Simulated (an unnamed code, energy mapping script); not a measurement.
## MnSe in the zinc-blende structure: energy mapping under LDA+U (5.2 eV)

How strongly do the moments of MnSe in the zinc-blende structure couple under LDA+U (5.2 eV)? The plan is to run several orders and fit a Heisenberg model.

Method: LDA with U = 5.2 eV on Mn d, ortho-atomic projectors; plane waves, U on orthogonalised atomic orbitals unless named otherwise, collinear spin, no spin–orbit coupling, in the unnamed code.

## Step 1: The starting structure

Symmetry: F-43m, No. 216, cubic system. Conventional cell: a = 6.053 Å, b = 6.053 Å, c = 6.053 Å, α = 90.00°, β = 90.00°, γ = 90.00°. Mn has 4 Se at 2.62 Å nearest. Nearest to Se lie 4 Mn at 2.62 Å. zincblende prototype, lattice guessed from radii. Farther neighbours and most contacts between anions are not listed.

As a file:

```cif
data_structure
_symmetry_space_group_name_H-M 'P 1'
_symmetry_Int_Tables_number 1
_cell_length_a 4.2799
_cell_length_b 4.2799
_cell_length_c 4.2799
_cell_angle_alpha 60.000
_cell_angle_beta 60.000
_cell_angle_gamma 60.000
_cell_volume 55.43
loop_
_atom_site_label
_atom_site_type_symbol
_atom_site_fract_x
_atom_site_fract_y
_atom_site_fract_z
_atom_site_occupancy
Mn1 Mn 0.00000 0.00000 0.00000 1
Se2 Se 0.25000 0.25000 0.25000 1
```

This cell was built for the study (zincblende prototype, lattice guessed from radii), not taken from an experiment; the compound need not form in this structure.

The cell was relaxed beforehand in the unnamed code under PBE with U = 4.6 eV on Mn d, ortho-atomic projectors, from parallel moments.

The U corrects the self-interaction that lets semilocal functionals spread d and f electrons too far. Its value here is typed, not computed.

## Step 2: Which atoms carry moments

One run in the crystal's own cell, under PBEsol with U = 4.4 eV on Mn d, ortho-atomic projectors, shows which elements keep a moment. Transition or f elements with 0.3 μB or more enter the spin model; moments induced on other atoms do not.

The input, input.yaml:

```yaml
crystal:
  lattice:
    - [0.0, 3.026340228, 3.026340228]
    - [3.026340228, 0.0, 3.026340228]
    - [3.026340228, 3.026340228, 0.0]
  atoms:
    - { symbol: Mn, position: [0.0, 0.0, 0.0], spin: 4.5 }
    - { symbol: Se, position: [0.25, 0.25, 0.25] }
magnetization:
  spin_polarized: true
kpoints:
  mp_grid: { grid: [7, 7, 7] }
hamiltonian:
  xc: pbesol
  hubbard:
    sites: [{ species: Mn, l: d, u_eff: 4.4 }]
    projectors: ortho-atomic
scf:
  occupations: { method: fermi_dirac, width: 0.05 }
output:
  eigenvalues: true
```

Run with:

```sh
> dft run input.yaml --threads 4 --pin off --max-ram 8192MiB --backend cpu --events-out ev --progress --plain --runs-dir out
```

Numbers of over 12 decimals in the logs are rounded to 6 here.

The log of the run:

```text
Engine: dft, aarch64-unknown-linux-gnu
Pseudopotentials: kind: paw
Pseudopotential: Mn, paw, valence charge 15, recommended cutoff 420 eV (normal), Mn.paw
Pseudopotential: Se, paw, valence charge 16, recommended cutoff 420 eV (normal), Se.paw
Functional definition: PBEsol
  exchange = pbesol_x
  correlation = pbesol_c
Crystal: 2 atoms, lattice volume = 55.435 Å³
Basis set: ecut = 420 eV, 1067 PW (Γ)
Bands: 22, of which v1, the nominal top of the filled ones, is band 16 counted from 1 (15 counted from 0)
Symmetry: 24 space group operations
Space group: F-43m (ITA 216), of the structure as read, at distance tolerance 3.8e-5 Å
Magnetic group: BNS 216.74 (UNI 1576), of the structure as read, at distance tolerance 3.8e-5 Å
k-points: 20 of 343 (time reversal used)
Non-local potential: Mn, projectors of the file, l = 0: 3, l = 1: 2, l = 2: 3, l = 3: 1
Non-local potential: Se, projectors of the file, l = 0: 2, l = 1: 2, l = 2: 3, l = 3: 1
PAW form: soft (Blöchl's): semilocal exchange-correlation on the pseudo side does not see the compensation charge
PAW frozen core: Mn, regenerated for the run's functional, and the local potential with it (the file was generated under x = pbe(κ = 0.804, μ = 0.219515), c = pbe(β = 0.066725))
PAW frozen core: Se, regenerated for the run's functional, and the local potential with it (the file was generated under x = pbe(κ = 0.804, μ = 0.219515), c = pbe(β = 0.066725))
PAW one-centre angular grid: Mn, 590 points (default); XC on 64 Gauss nodes
PAW one-centre angular grid: Se, 590 points (default); XC on 64 Gauss nodes
Initial density: superposition of atomic densities (chi_scale 0.1, normalization cell, long waves kept (reshape's long-wave potential 0.00 eV rms))
Starting moments: Σ|m| = 4.5 μB on 1 of 2 sites
Initial wavefunctions: pseudopotential atomic-orbital guess
Functional: x = pbesol(κ = 0.804, μ = 0.123457), c = pbesol(β = 0.046)
SCF iter   1: F=—  HF=-9293.747668 eV  |F-HF|=—  |Δ(HF+E_count)|=         —  Δρ=6.50e-2 (↑6.50e-2 ↓6.13e-2)  dr2=9.29e0  dr2_m=5.28e-2  M=4.775 μB ∫|m|=4.782 μB  β_m=1.00  ethr=3.10e-3  ⟨swp⟩=5.4  Hψ=3691  notcnv=0
preconditioner: auto → Kerker (q_TF=auto, 2.476 Å⁻¹)  [metal: Δε(μ)=0.091 eV  Ē_g=9.771 eV  σ=0.050 eV  W_gap=0.42  n_scr=14 (ndim 8)  ℏωp=18.0 eV  f_vac=0.085  D(μ)=2.32/eV (n_scr^D=14)]
spin=Collinear: Kerker preconditioning applied to the charge; magnetization (m = ρ↑ − ρ↓) channel mixes plain (no charge-response kernel on spin).
SCF iter   2: F=—  HF=-9292.676064 eV  |F-HF|=—  |Δ(HF+E_count)|=    1.07e0  Δρ=3.88e-2 (↑3.88e-2 ↓1.59e-2)  dr2=9.54e-1  dr2_m=2.75e-1  M=5.000 μB ∫|m|=5.004 μB  β_m=1.00  ethr=3.10e-3  ⟨swp⟩=2.9  Hψ=2201  notcnv=0  defer=17
[...]
SCF iter   9: F=—  HF=-9292.509228 eV  |F-HF|=—  |Δ(HF+E_count)|=   7.90e-6  Δρ=5.57e-5 (↑5.57e-5 ↓5.09e-5)  dr2=2.12e-7  dr2_m=1.40e-6  M=5.000 μB ∫|m|=5.022 μB  β_m=0.84  ethr=1.26e-8  ⟨swp⟩=2.0  Hψ=1502  notcnv=0  defer=17
SCF iter  10: F=—  HF=-9292.509229 eV  |F-HF|=—  |Δ(HF+E_count)|=   9.93e-7  Δρ=1.25e-5 (↑1.25e-5 ↓4.74e-6)  dr2=7.45e-8  dr2_m=2.16e-8  M=5.000 μB ∫|m|=5.022 μB  β_m=0.74  ethr=3.23e-10  ⟨swp⟩=5.3  Hψ=3463  notcnv=0
iter 11 met the thresholds in force, and the SCF goes on: an eigenvalue changes by 0.73 meV, over its tolerance of 0.50 meV (output.eigenvalues, Limitations)
SCF iter  11: F=-9292.509229 eV  HF=-9292.509229 eV  |F-HF|=8.18e-9  |Δ(HF+E_count)|=   7.90e-8  Δρ=2.82e-6 (↑2.82e-6 ↓1.53e-6)  dr2=9.00e-9  dr2_m=1.47e-9  M=5.000 μB ∫|m|=5.022 μB  β_m=0.70  ethr=2.40e-10  ⟨swp⟩=4.0  Hψ=2876  notcnv=0
SCF iter  12: F=-9292.509229 eV  HF=-9292.509229 eV  |F-HF|=3.58e-10  |Δ(HF+E_count)|=   2.33e-9  Δρ=9.11e-7 (↑9.11e-7 ↓9.07e-7)  dr2=1.95e-10  dr2_m=3.40e-10  M=5.000 μB ∫|m|=5.022 μB  ethr=2.90e-11  ⟨swp⟩=1.0  Hψ=2424  notcnv=0
SCF 1 converged in 12 iterations: F = -9292.509229 eV  dr2 = 1.95e-10
[...]
SCF converged after 12 iterations
an eigenvalue changed by more than its tolerance at an iteration that met the thresholds in force, so the SCF went on 1 time: the last check found none over its tolerance
Magnetization: 5.0000 μB (18.0000 up, 13.0000 down)
Absolute magnetization: 5.0207 μB (∫|ρ↑−ρ↓|, with the PAW one-centre terms)
Spin contamination: 0.0185 ħ² per cell (⟨S²⟩ above its minimum at these occupations)
Per-site moments (μB) at R_I (Å): [(4.529424, 1.081116), (-0.005514, 1.081116)]
Free energy (F): -9292.509229 eV
Harris-Foulkes:  -9292.509229 eV  (|F-HF|=3.58e-10)
Internal energy: -9292.509217 eV  (E = F + TS)
E sigma→0 (E₀):  -9292.509223 eV
Entropy (-TS):   -0.000012 eV (-0.006 meV/atom)
Fermi energy:    6.646681 eV
--- Per-component energies (eV) ---
  E_band       = -789.922596
  E_kinetic    = 413.417970
  E_local      = -5334.255816  (includes V_loc(G=0)·N_el)
  E_nonlocal   = -339.295952
  E_hartree    = 2402.870181
  E_xc         = -211.750098
  E_vxc        = -237.260171  (∫ρ·V_xc dr)
  E_hubbard    = 0.500446  (on-site DFT+U / exact-exchange correction)
  E_vhub       = -10.457210  (the Hubbard potential's part of the band-sum identity)
  E_paw        = -3144.005378  (= ΣΔE_a)
  E_vpaw       = -87.810357  (= ΣTr[D̂ρ^β])
  E_aug_tail   = -0.000580  (compensation charges beyond the density's cutoff)
  E_ewald      = -3081.168093
  E_core_change = 1.178101  (= ΣΔE_core)
  E_smearing   = -0.000012  (= −TS)
  E_closure    = 0.000000  (closes the sum)
  Σ components = -9292.509229   (vs F -9292.509229, Δ=0.00e0)
--- Band table (eV; the first three rows and the last of 40) ---
  k-point 0 ↑: bands = [... 12 lower, 0.2482, 0.8223, 0.8223, 6.3259, 6.3259, 6.3259, 6.9043, 11.8764, ... 2 higher]
  k-point 1 ↑: bands = [... 12 lower, 0.2831, 0.8187, 0.8187, 4.9973, 6.1492, 6.1492, 7.9867, 11.7370, ... 2 higher]
  k-point 2 ↑: bands = [... 12 lower, 0.4387, 0.8314, 0.8314, 3.4137, 5.7882, 5.7882, 8.6633, 12.1848, ... 2 higher]
  k-point 19 ↓: bands = [... 12 lower, 4.0770, 8.4645, 9.0618, 9.4254, 9.6275, 9.9408, 12.0045, 12.7890, ... 2 higher]
Occupation matrices written to <dir>
```

Run time: 2.4 s. Hardware: 4 threads of Arm Neoverse V1, shared host; peak memory 0.36 GiB; 8.1 s of CPU time.

Spin moment in the sphere by atom:

```tsv
atom	spin moment in the sphere (μB)
Mn1	4.53
Se2	-0.01
```

The run ends ferromagnetic; Mn carries the moments.

## Step 3: One set of occupation matrices for all orders

A corrected shell can settle in several orbital fillings. One parallel run, with an occupation width a fifth wider than the orders use, therefore is to supply the occupation matrices. All orders start from them.

input.yaml, the sections that differ from step 2:

```yaml
hamiltonian:
  xc: lda
  hubbard:
    sites: [{ species: Mn, l: d, u_eff: 5.2 }]
    projectors: ortho-atomic
scf:
  occupations: { method: fermi_dirac, width: 0.036 }
# crystal, magnetization, kpoints, output: as in step 2
```

The log of the run:

```text
[...]
Crystal: 2 atoms, lattice volume = 55.435 Å³
Basis set: ecut = 420 eV, 1067 PW (Γ)
Bands: 22, of which v1, the nominal top of the filled ones, is band 16 counted from 1 (15 counted from 0)
Symmetry: 24 space group operations
[...]
k-points: 20 of 343 (time reversal used)
[...]
Starting moments: Σ|m| = 4.5 μB on 1 of 2 sites
[...]
SCF iter   1: F=—  HF=-9224.640012 eV  |F-HF|=—  |Δ(HF+E_count)|=         —  Δρ=6.42e-2 (↑6.42e-2 ↓5.20e-2)  dr2=7.70e0  dr2_m=8.49e-2  M=4.882 μB ∫|m|=4.890 μB  β_m=1.00  ethr=3.10e-3  ⟨swp⟩=5.3  Hψ=3734  notcnv=0
[...]
SCF iter  12: F=-9223.385805 eV  HF=-9223.385805 eV  |F-HF|=2.57e-8  |Δ(HF+E_count)|=   5.26e-9  Δρ=2.42e-6 (↑2.14e-6 ↓2.42e-6)  dr2=2.04e-8  dr2_m=8.72e-11  M=5.000 μB ∫|m|=5.011 μB  ethr=2.92e-11  ⟨swp⟩=1.1  Hψ=2422  notcnv=0
SCF 1 converged in 12 iterations: F = -9223.385805 eV  dr2 = 2.04e-8
[...]
SCF converged after 12 iterations
[...]
Magnetization: 5.0000 μB (18.0000 up, 13.0000 down)
Absolute magnetization: 5.0095 μB (∫|ρ↑−ρ↓|, with the PAW one-centre terms)
[...]
Per-site moments (μB) at R_I (Å): [(4.529643, 1.081116), (0.00213846, 1.081116)]
Free energy (F): -9223.385805 eV
[...]
Internal energy: -9223.385804 eV  (E = F + TS)
E sigma→0 (E₀):  -9223.385804 eV
Entropy (-TS):   -0.000001 eV (-0.000 meV/atom)
Fermi energy:    6.407116 eV
[...]
--- Band table (eV; the first three rows and the last of 40) ---
  k-point 0 ↑: bands = [... 12 lower, -0.3076, 0.2279, 0.2279, 6.0912, 6.0912, 6.0912, 6.6819, 11.6987, ... 2 higher]
  k-point 1 ↑: bands = [... 12 lower, -0.2702, 0.2244, 0.2244, 4.7539, 5.9169, 5.9169, 7.7702, 11.5454, ... 2 higher]
  k-point 2 ↑: bands = [... 12 lower, -0.0803, 0.2366, 0.2366, 3.1586, 5.5614, 5.5614, 8.4485, 11.9870, ... 2 higher]
  k-point 19 ↓: bands = [... 12 lower, 3.9400, 8.3258, 8.9596, 9.2901, 9.4877, 9.7935, 11.7573, 12.4401, ... 2 higher]
Occupation matrices written to <dir>
```

The job ended after 2.5 s (4 threads; peak memory 0.35 GiB; 8 s of CPU time).

Read from the output:

| Property | Result |
| --- | --- |
| final state | ferromagnetic |
| electrons in the corrected shells | 5.200 e |
| largest moment | 4.53 μB |

## Step 4: Order 1: parallel, cell A of 4 atoms

The parallel order is the zero of energy for this cell and mesh.

The input, input.yaml:

```yaml
crystal:
  lattice:
    - [0.0, -3.026340228, -3.026340228]
    - [-3.026340228, 0.0, -3.026340228]
    - [3.026340228, 3.026340228, -6.052680456]
  atoms:
    - { symbol: Mn, position: [0.5, 0.5, 0.5], spin: 4.5 }
    - { symbol: Mn, position: [0.0, 0.0, 0.0], spin: 4.5 }
    - { symbol: Se, position: [0.125, 0.125, 0.625] }
    - { symbol: Se, position: [0.625, 0.625, 0.125] }
magnetization:
  spin_polarized: true
kpoints:
  mp_grid: { grid: [7, 7, 7] }
hamiltonian:
  xc: lda
  hubbard:
    sites:
      - { species: Mn, l: d, u_eff: 5.2 }
      - { site: 0, l: d, u_eff: 5.2, starting_ns: [{ spin: up, occupation_matrix: mn1_major }, { spin: down, occupation_matrix: mn1_minor }] }
      - { site: 1, l: d, u_eff: 5.2, starting_ns: [{ spin: up, occupation_matrix: mn1_major }, { spin: down, occupation_matrix: mn1_minor }] }
    projectors: ortho-atomic
    occupation_matrices:
      mn1_major:
        matrix:
          - [0.998, 0.0, 0.0, 0.0, 0.0]
          - [0.0, 0.996, 0.0, 0.0, 0.0]
          - [0.0, 0.0, 0.996, 0.0, 0.0]
          - [0.0, 0.0, 0.0, 0.998, 0.0]
          - [0.0, 0.0, 0.0, 0.0, 0.996]
      mn1_minor:
        matrix:
          - [0.019, 0.0, 0.0, 0.0, 0.0]
          - [0.0, 0.059, 0.0, 0.0, 0.0]
          - [0.0, 0.0, 0.059, 0.0, 0.0]
          - [0.0, 0.0, 0.0, 0.019, 0.0]
          - [0.0, 0.0, 0.0, 0.0, 0.059]
scf:
  occupations: { method: fermi_dirac, width: 0.03 }
output:
  eigenvalues: true
  write_density: true
  write_potential: true
  elf: true
  volumetric_format: npy
```

The log of the run:

```text
[...]
Crystal: 4 atoms, lattice volume = 110.870 Å³
Basis set: ecut = 420 eV, 2135 PW (Γ)
Bands: 43, of which v1, the nominal top of the filled ones, is band 31 counted from 1 (30 counted from 0)
Symmetry: 12 space group operations
[...]
k-points: 44 of 343 (time reversal used)
[...]
Starting moments: Σ|m| = 9 μB on 2 of 4 sites
[...]
SCF iter   1: F=—  HF=-18449.362051 eV  |F-HF|=—  |Δ(HF+E_count)|=         —  Δρ=6.41e-2 (↑6.41e-2 ↓5.16e-2)  dr2=1.52e1  dr2_m=1.84e-1  M=9.819 μB ∫|m|=9.836 μB  β_m=1.00  ethr=3.10e-3  ⟨swp⟩=6.5  Hψ=13960  notcnv=0
[...]
SCF iter   2: F=—  HF=-18447.220914 eV  |F-HF|=—  |Δ(HF+E_count)|=    2.14e0  Δρ=3.56e-2 (↑3.56e-2 ↓1.32e-2)  dr2=1.94e0  dr2_m=3.85e-1  M=10.000 μB ∫|m|=10.008 μB  β_m=1.00  ethr=3.10e-3  ⟨swp⟩=3.0  Hψ=8694  notcnv=0  defer=302
[...]
spin=Collinear: Resta preconditioning applied to the charge; magnetization (m = ρ↑ − ρ↓) channel mixes plain (no charge-response kernel on spin).
SCF iter   3: F=—  HF=-18446.684028 eV  |F-HF|=—  |Δ(HF+E_count)|=   5.37e-1  Δρ=1.15e-2 (↑1.15e-2 ↓7.95e-3)  dr2=4.36e-1  dr2_m=1.49e-2  M=10.000 μB ∫|m|=10.002 μB  β_m=1.00  ethr=3.10e-3  ⟨swp⟩=2.4  Hψ=5326  notcnv=0  defer=300
[...]
SCF iter  12: F=-18446.772520 eV  HF=-18446.772520 eV  |F-HF|=1.71e-9  |Δ(HF+E_count)|=   6.79e-8  Δρ=8.38e-7 (↑8.38e-7 ↓6.26e-7)  dr2=3.73e-9  dr2_m=6.51e-11  M=10.000 μB ∫|m|=10.022 μB  ethr=1.61e-10  ⟨swp⟩=9.0  Hψ=11986  notcnv=0
SCF 1 converged in 12 iterations: F = -18446.772520 eV  dr2 = 3.73e-9
[...]
SCF converged after 12 iterations
Magnetization: 10.0000 μB (36.0000 up, 26.0000 down)
Absolute magnetization: 10.0198 μB (∫|ρ↑−ρ↓|, with the PAW one-centre terms)
[...]
Per-site moments (μB) at R_I (Å): [(4.529712, 1.081116), (4.529712, 1.081116), (0.00184165, 1.081116), (0.00184165, 1.081116)]
Free energy (F): -18446.772520 eV
[...]
Internal energy: -18446.772519 eV  (E = F + TS)
E sigma→0 (E₀):  -18446.772520 eV
Entropy (-TS):   -0.000000 eV (-0.000 meV/atom)
Fermi energy:    6.406706 eV
[...]
--- Specified on-site occupations, and those of the state reported ---
  electrons in the specified blocks: 10.3980 specified, 10.4007 found
  site 0 (l=d) ↓: largest change of an orbital's occupation 0.0005; electrons 0.2150 specified, 0.2149 found; spectral distance 0.0008
[...]
site 0 (l=d) ↑: largest change of an orbital's occupation 0.0004; electrons 4.9840 specified, 4.9855 found; spectral distance 0.0007
[...]
--- Band table (eV; the first three rows and the last of 88) ---
  k-point 0 ↑: bands = [... 27 lower, 0.2805, 0.2805, 0.4983, 1.6080, 5.2623, 5.2623, 6.0908, 6.0909, ... 8 higher]
  k-point 1 ↑: bands = [... 27 lower, 0.2729, 0.2729, 0.3527, 1.8689, 5.2993, 5.2993, 5.5439, 6.0438, ... 8 higher]
  k-point 2 ↑: bands = [... 27 lower, 0.2241, 0.2547, 0.2547, 2.4443, 4.7536, 5.4046, 5.4046, 5.9166, ... 8 higher]
  k-point 43 ↓: bands = [... 27 lower, 8.4867, 8.9914, 9.0036, 9.2000, 9.2572, 9.5912, 9.5921, 9.7059, ... 8 higher]
Occupation matrices written to <dir>
```

The job ended after 17 s (4 threads; peak memory 0.62 GiB).

Spin moment in the sphere by atom:

```tsv
atom	spin moment in the sphere (μB)
Mn1	4.53
Mn2	4.53
Se3	0.00
Se4	0.00
```

The run ends ferromagnetic.

Spin density in the ac plane at fractional y = 0.000, with atoms of Mn within 0.2 Å of it.

Values in e/Å³, 24 rows by 14 columns, each cell a mean:
```
6.0 3.9 1.0 0.3 0.1 0.0 0.0 0.0 0.0 0.0 0.1 0.2 1.0 3.3
2.0 1.6 0.6 0.2 0.1 0.0 0.0 0.0 0.0 0.0 0.0 0.1 0.4 1.0
0.3 0.3 0.2 0.1 0.0 0.0 0.0 0.0 0.0 0.0 0.0 0.0 0.1 0.2
0.1 0.1 0.1 0.0 0.0 0.0 0.0 0.0 0.0 0.0 0.0 0.0 0.0 0.1
0.0 0.0 0.0 0.0 0.0 0.0 0.0 0.0 0.0 0.0 0.0 0.0 0.0 0.0
0.0 0.0 0.0 0.0 0.0 0.0 0.0 0.0 0.0 0.0 0.0 0.0 0.0 0.0
0.0 0.0 0.0 0.0 0.0 0.0 0.0 0.0 0.0 0.0 0.0 0.0 0.0 0.0
0.0 0.0 0.0 0.0 0.0 0.0 0.0 0.0 0.0 0.0 0.0 0.0 0.0 0.0
0.0 0.0 0.0 0.0 0.0 0.0 0.0 0.0 0.0 0.0 0.0 0.0 0.0 0.0
0.0 0.0 0.0 0.0 0.0 0.0 0.0 0.0 0.0 0.0 0.0 0.0 0.0 0.0
0.0 0.0 0.0 0.0 0.0 0.0 0.0 0.0 0.0 0.0 0.0 0.0 0.0 0.0
0.0 0.0 0.0 0.0 0.0 0.0 0.0 0.0 0.0 0.0 0.0 0.0 0.0 0.0
0.0 0.0 0.0 0.0 0.0 0.0 0.0 0.0 0.0 0.0 0.0 0.0 0.0 0.0
0.0 0.0 0.0 0.0 0.0 0.0 0.0 0.0 0.0 0.0 0.0 0.0 0.0 0.0
0.0 0.0 0.0 0.0 0.0 0.0 0.0 0.0 0.0 0.0 0.0 0.0 0.0 0.0
0.0 0.0 0.0 0.0 0.0 0.0 0.0 0.0 0.0 0.0 0.0 0.0 0.0 0.0
0.0 0.0 0.0 0.0 0.0 0.0 0.0 0.0 0.0 0.0 0.0 0.0 0.0 0.0
0.0 0.0 0.0 0.0 0.0 0.0 0.0 0.0 0.0 0.0 0.0 0.0 0.0 0.0
0.0 0.0 0.0 0.0 0.0 0.0 0.0 0.0 0.0 0.0 0.0 0.0 0.0 0.0
0.1 0.0 0.0 0.0 0.0 0.0 0.0 0.0 0.0 0.0 0.0 0.0 0.1 0.1
0.2 0.1 0.0 0.0 0.0 0.0 0.0 0.0 0.0 0.0 0.1 0.1 0.2 0.3
0.8 0.4 0.1 0.0 0.0 0.0 0.0 0.0 0.0 0.0 0.1 0.2 0.6 1.0
3.9 1.7 0.4 0.1 0.0 0.0 0.0 0.0 0.0 0.0 0.1 0.4 1.6 3.8
8.0 4.0 0.8 0.2 0.0 0.0 0.0 0.0 0.0 0.0 0.1 0.4 2.0 6.0
```
Columns run along a (4.3 Å), rows up along c (7.4 Å). Atoms in or near the plane, at fractional coordinates: Mn at (0.00, 0.00).

ELF in the ac plane at fractional y = 0.000, with atoms of Mn within 0.2 Å of it. It is the smooth field of the valence electrons, not physical close to the nuclei.

Ten even steps from '_' (0.02) to '@' (0.88), each cell a mean:
```
@@%%++::..::======--....++%%
****==......::::::::....::++
::::........________........
::::::::::..__________..::::
######**++--..________::==**
%%@@@@%%%%**--________--**##
%%%%%%%%%%##++::____..--**%%
%%%%####%%%%##==..__..--**%%
%%%%****%%%%##++::____::**%%
%%%%####%%%%%%**--____::++##
%%%%@@@@@@%%%%**--..__..--**
##%%%%%%%%%%##++--..____::==
==++**######**==::________..
..::--======--::..__________
____..........______________
____________________________
____________________________
______..........____________
____..::------::....__......
....::--==++++==--::........
......--++******++--....::::
==::..::++**##**++--..::==++
%%**::..--********--..::**%%
@@%%==..::==****++--..::**@@
```
Columns run along a (4.3 Å), rows up along c (7.4 Å). Atoms in or near the plane, at fractional coordinates: Mn at (0.00, 0.00).

(Continued in part 2 of 3.)

[Logs and program files are shortened in this print: banners, set-up blocks, solver, clock and traceback lines can be left out without a mark of their own.]

[Logs are printed without paths, hosts, clocks, repeated set-up lines and the standing remarks that a program may print on its own settings, such as how far it seeks lower states.]

[Hosts, paths, dates, database ids (printed as entryN), source tags and the programs' standing remarks are cut or masked in the printed files.]

[Where a cell is said to come from a database of computed structures, the database is the Materials Project.]
